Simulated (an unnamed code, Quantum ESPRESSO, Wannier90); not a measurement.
# straight Re chain, spacing 2.43 Å: Wannier functions and conductance, part 2 of 6

How many channels does the wire offer, and does a small Wannier basis get them right? The wire: straight Re chain, spacing 2.43 Å.

Quantum ESPRESSO 7.5 and Wannier90 3.1.0; plane-wave DFT, PBEsol, GBRV ultrasoft pseudopotentials; cross-check by the unnamed code with PAW datasets.

So far. Step 2 (Self-consistent run): The run needed 10 iterations to bring the estimated error under 1e-07 Ry.

## 6. Localisation, bands and conductance, with dis_win_max − E_F = 9.0

Level of this step: maximally localised Wannier functions and ballistic conductance; plane-wave DFT, PBEsol, GBRV ultrasoft pseudopotentials (Wannier90).

File wan_try.win:

```
num_wann = 9
num_bands = 36
num_iter = 200
num_print_cycles = 20
conv_tol = 1e-8
conv_window = 5
guiding_centres = true
dis_num_iter = 1500
dis_conv_tol = 1e-8
dis_win_min = -13.3401
dis_win_max = 6.6599
dis_froz_max = -0.8401
search_shells = 120
fermi_energy = -2.3401

transport = true
transport_mode = bulk
one_dim_axis = z
dist_cutoff = 16.91
dist_cutoff_mode = one_dim
tran_win_min = -4.0
tran_win_max = 2.0
tran_energy_step = 0.02

bands_plot = true
bands_num_points = 96
begin kpoint_path
G 0.0 0.0 0.0 Z 0.0 0.0 0.5
end kpoint_path

begin projections
Re:s;p;d
end projections

begin unit_cell_cart
ang
  8.0000000000 0.0000000000 0.0000000000
  0.0000000000 8.0000000000 0.0000000000
  0.0000000000 0.0000000000 2.4300000000
end unit_cell_cart

begin atoms_frac
  Re 0.0000000000 0.0000000000 0.0000000000
end atoms_frac

mp_grid = 1 1 14
begin kpoints
  0.0 0.0 0.0000000000
  0.0 0.0 0.0714285714
  0.0 0.0 0.1428571429
  0.0 0.0 0.2142857143
  0.0 0.0 0.2857142857
  0.0 0.0 0.3571428571
  0.0 0.0 0.4285714286
  0.0 0.0 0.5000000000
  0.0 0.0 0.5714285714
  0.0 0.0 0.6428571429
  0.0 0.0 0.7142857143
  0.0 0.0 0.7857142857
  0.0 0.0 0.8571428571
  0.0 0.0 0.9285714286
end kpoints
```

The run is started by

```console
OMP_NUM_THREADS=1 wannier90.x wan_try > wan_try.run.log
```

The log of the run:

```text
+---------------------------------------------------+
             |                                                   |
             |                   WANNIER90                       |
             |                                                   |
             +---------------------------------------------------+
             |                                                   |
             |        Welcome to the Maximally-Localized         |
             |        Generalized Wannier Functions code         |
[...]
|  Wannier90 Developer Group:                       |
             |    Giovanni Pizzi    (EPFL)                       |
             |    Valerio Vitale    (Cambridge)                  |
             |    David Vanderbilt  (Rutgers University)         |
             |    Nicola Marzari    (EPFL)                       |
             |    Ivo Souza         (Universidad del Pais Vasco) |
             |    Arash A. Mostofi  (Imperial College London)    |
             |    Jonathan R. Yates (University of Oxford)       |
[...]
|  For the full list of Wannier90 3.x authors,      |
             |  please check the code documentation and the      |
             |  README on the GitHub page of the code            |
[...]
|  Please cite                                      |
[...]
|  [ref] "Wannier90 as a community code:            |
             |        new features and applications",            |
             |        G. Pizzi et al., J. Phys. Cond. Matt. 32,  |
             |        165902 (2020).                             |
[...]
|  in any publications arising from the use of      |
             |  this code. For the method please cite            |
[...]
|  [ref] "Maximally Localized Generalised Wannier   |
             |         Functions for Composite Energy Bands"     |
             |         N. Marzari and D. Vanderbilt              |
             |         Phys. Rev. B 56 12847 (1997)              |
[...]
|  [ref] "Maximally Localized Wannier Functions     |
             |         for Entangled Energy Bands"               |
             |         I. Souza, N. Marzari and D. Vanderbilt    |
             |         Phys. Rev. B 65 035109 (2001)             |
[...]
| Copyright (c) 1996-2020                           |
             |        The Wannier90 Developer Group and          |
             |        individual contributors                    |
[...]
|      Release: 3.1.0        5th March    2020      |
[...]
| This program is free software; you can            |
[...]
|                        Shell   # Nearest-Neighbours                        |
 |                        -----   --------------------                        |
 |                          1               2                                 |
 |                          5               4                                 |
[...]
| Completeness relation is fully satisfied [Eq. (B1), PRB 56, 12847 (1997)]  |
[...]
|                  b_k Vectors (Ang^-1) and Weights (Ang^2)                  |
 |                  ----------------------------------------                  |
 |            No.         b_k(x)      b_k(y)      b_k(z)        w_b           |
 |            ---        --------------------------------     --------        |
 |             1         0.000000    0.000000    0.184691    14.658141        |
 |             2         0.000000    0.000000   -0.184691    14.658141        |
 |             3         0.785398    0.000000    0.000000     0.810569        |
 |             4         0.000000    0.785398    0.000000     0.810569        |
 |             5         0.000000   -0.785398    0.000000     0.810569        |
 |             6        -0.785398    0.000000    0.000000     0.810569        |
[...]
|                           b_k Directions (Ang^-1)                          |
 |                           -----------------------                          |
 |            No.           x           y           z                         |
 |            ---        --------------------------------                     |
 |             1         0.000000    0.000000    0.184691                     |
 |             2         0.785398    0.000000    0.000000                     |
 |             3         0.000000    0.785398    0.000000                     |
[...]
 *============================================================================*

 Starting a new Wannier90 calculation ...

 Reading overlaps from wan_try.mmn

 Reading projections from wan_try.amn

 *------------------------------- DISENTANGLE --------------------------------*
 +----------------------------------------------------------------------------+
 |                              Energy  Windows                               |
 |                              ---------------                               |
 |                   Outer:  -13.34010  to    6.65990  (eV)                   |
 |                   Inner:  -13.34010  to   -0.84010  (eV)                   |
 +----------------------------------------------------------------------------+
 Error at k-point    7 ndimwin  8 num_wann  9
 Exiting.......
 dis_windows: Energy window contains fewer states than number of target WFs
[the rest left out]
[key lines of the parts left out:]
|  Fermi energy (eV)                         :            -2.340             |
```

The input was rejected at the start.

The fault put into the input: an outer window with fewer states than Wannier functions at some k (dis_win_max − E_F = 9.0).

The outer window must hold at least num_wann states at every k: widen it, with enough bands computed to fill it.

(Part 2 of 6 ends here.)

[Logs are printed without paths, hosts, clocks, repeated set-up lines and the standing remarks that a program may print on its own settings, such as how far it seeks lower states.]

[Hosts, paths, dates, database ids (printed as entryN), source tags and the programs' standing remarks are cut or masked in the printed files.]

[Maps of the electrostatic potential energy from the unnamed code leave out the sawtooth potential of an applied field or a dipole correction, so their vacuum need not be flat; planar profiles and work functions include it.]
